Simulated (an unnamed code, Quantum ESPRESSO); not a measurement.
Records of electronic-structure calculations.

```
! title: Complex bands of C, diamond type, lattice constant set to 3.516 Å
! method: plane-wave DFT, LDA, GBRV ultrasoft pseudopotentials (and 2 further levels or steps)
! program: Quantum ESPRESSO 7.5 and the unnamed code
! settings of one run: cutoff 40 Ry, fixed occupations, nbnd 12, SCF threshold 1.00e-9 Ry, gbrv-lda-1.5 potentials, 10×10×8 k-mesh, mpi ranks 2, pools 2, omp threads 1
! notes: A semilocal gap is too small, often by a third to a half and by more in narrow-gap crystals, so real barriers decay faster.
! gap on the SCF mesh: 4.22 eV
! smallest κ at mid-gap among the four k points, at the zone centre: 0.302 Å⁻¹
! peak of the smallest κ in the stop band at the zone centre: 0.309 Å⁻¹
! peak of the smallest κ in the stop band at (1/4, 0): 0.539 Å⁻¹
! energy of the peak at the zone centre, over the highest filled level: 2.64 eV
! peak at the zone centre by the unnamed code: 0.309 Å⁻¹
CELL_PARAMETERS angstrom
2.48619 0.00000 0.00000
0.00000 2.48619 0.00000
0.00000 0.00000 3.51600
ATOMIC_POSITIONS crystal
C 0.00000 0.00000 0.00000
C 0.50000 0.00000 0.25000
C 0.50000 0.50000 0.50000
C 0.00000 0.50000 0.75000
```

Wall times in the study that this comes from, which may hold more runs than are used here (LDA, C, 4 atoms), on shared hosts:

| program | run | k-mesh | cutoff | hardware | wall time |
| --- | --- | --- | --- | --- | --- |
| unnamed code | SCF and transmission | 10×10×8 | 420 eV | 2 threads of AMD EPYC 9R45 (Zen 5) | 1.2 s |

Each time is that of one step. Some steps read the files of earlier runs, which need not all be listed here.

[Logs are printed without paths, hosts, clocks, repeated set-up lines and the standing remarks that a program may print on its own settings, such as how far it seeks lower states.]

[Hosts, paths, dates, database ids (printed as entryN), source tags and the programs' standing remarks are cut or masked in the printed files.]

[Maps of the electrostatic potential energy from the unnamed code leave out the sawtooth potential of an applied field or a dipole correction, so their vacuum need not be flat; planar profiles and work functions include it.]
